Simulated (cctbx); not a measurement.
**Symmetry from intensities**

Cell: a = 6.0410 Å, b = 5.8600 Å, c = 5.8180 Å, α = 90.00°, β = 90.00°, γ = 90.00°. Expected content of the cell: Mo4 S4 O4.

Simulated single-crystal data (cctbx): Cu Kα, λ = 1.54184 Å, to d = 0.83 Å, 80 % of the full sphere, strongest reflection 20000 counts, noise from counting, a 1.5 % proportional error and a noise floor of 15 counts (s.d.); no absorption, some extinction.

Tests on the unmerged data give:

```text
1190 reflections to d = 0.830 A
centring   violations  <I/sigma> of those
    A        488 of   617     16.6
    B        407 of   608     12.9
    C        383 of   599     10.3
    I        443 of   592     21.8
    R        618 of   802     20.1
    F        639 of   912     13.3
Laue class    unique    Rint  (classes that these axes allow; Friedel mates merged)
P -1              719   0.018
P 1 2/m 1         412   0.021
P 1 1 2/m         411   0.020
P 2/m 1 1         410   0.021
P m m m           249   0.022
space group    extra absences  I>4sigma  <I/sigma>
P 2 2 2                 0          0         -  acentric
P 2 2 21                8          0      -0.2  acentric
P 21 2 2                6          0       0.1  acentric
P 21 2 21              14          0      -0.1  acentric
P m m 2                 0          0         -  acentric
P 2 m m                 0          0         -  acentric
P m 2 m                 0          0         -  acentric
P c m 21               58          0       0.0  acentric
P 21 a m               63          0      -0.1  acentric
P m a 2                63          0      -0.1  acentric
P c 2 m                58          0       0.0  acentric
P c a 21              121          0      -0.0  acentric
P m m m                 0          0         -  centric
P c m m                58          0       0.0  centric
P m a m                63          0      -0.1  centric
P c a m               121          0      -0.0  centric
Wilson B = 1.66 A^2   <|E^2-1|> = 0.898 (0.968 centric, 0.736 acentric)   E^2>4: 1.7 %
shell (A)         n   <I/sigma>
 6.04 - 1.65     40     43.6
 1.65 - 1.31     33     33.1
 1.31 - 1.15     32     40.5
 1.15 - 1.04     28     43.9
 1.04 - 0.97     30     45.4
 0.97 - 0.91     33     33.0
 0.91 - 0.87     28     30.3
 0.87 - 0.83     25     26.2
```

Q: Read the symmetry from these tables.

Every centring test has many violations, so the lattice is primitive.

Rint stays low (0.018 to 0.022) up to P m m m, the highest class in these axes.

16 settings pass the absence test. The most absences obeyed, 121, belong to P c a 21 and P c a m, which absences can't tell apart.

⟨|E²−1|⟩ = 0.898 leans to a centrosymmetric structure. Here that hint misleads: the statistic assumes many like atoms on general positions, and few, heavy or special-position atoms break it. The Wilson B of 1.66 Å² means U ≈ 0.0210 Å².

The true group is Pca2_1 (no. 29), Laue class mmm, non-centrosymmetric. The tables only narrow the choice to the tied entries; cell content, site symmetry and trial solutions must settle it.

The model is made up (kin elements in a known structure type, no relaxation), so it says nothing on whether the phase exists.

Measured cost: 0.39 s on 1 thread of Arm Neoverse V2, shared host (cctbx, space-group search, MoSO).

[Logs are printed without paths, hosts, clocks, repeated set-up lines and the standing remarks that a program may print on its own settings, such as how far it seeks lower states.]
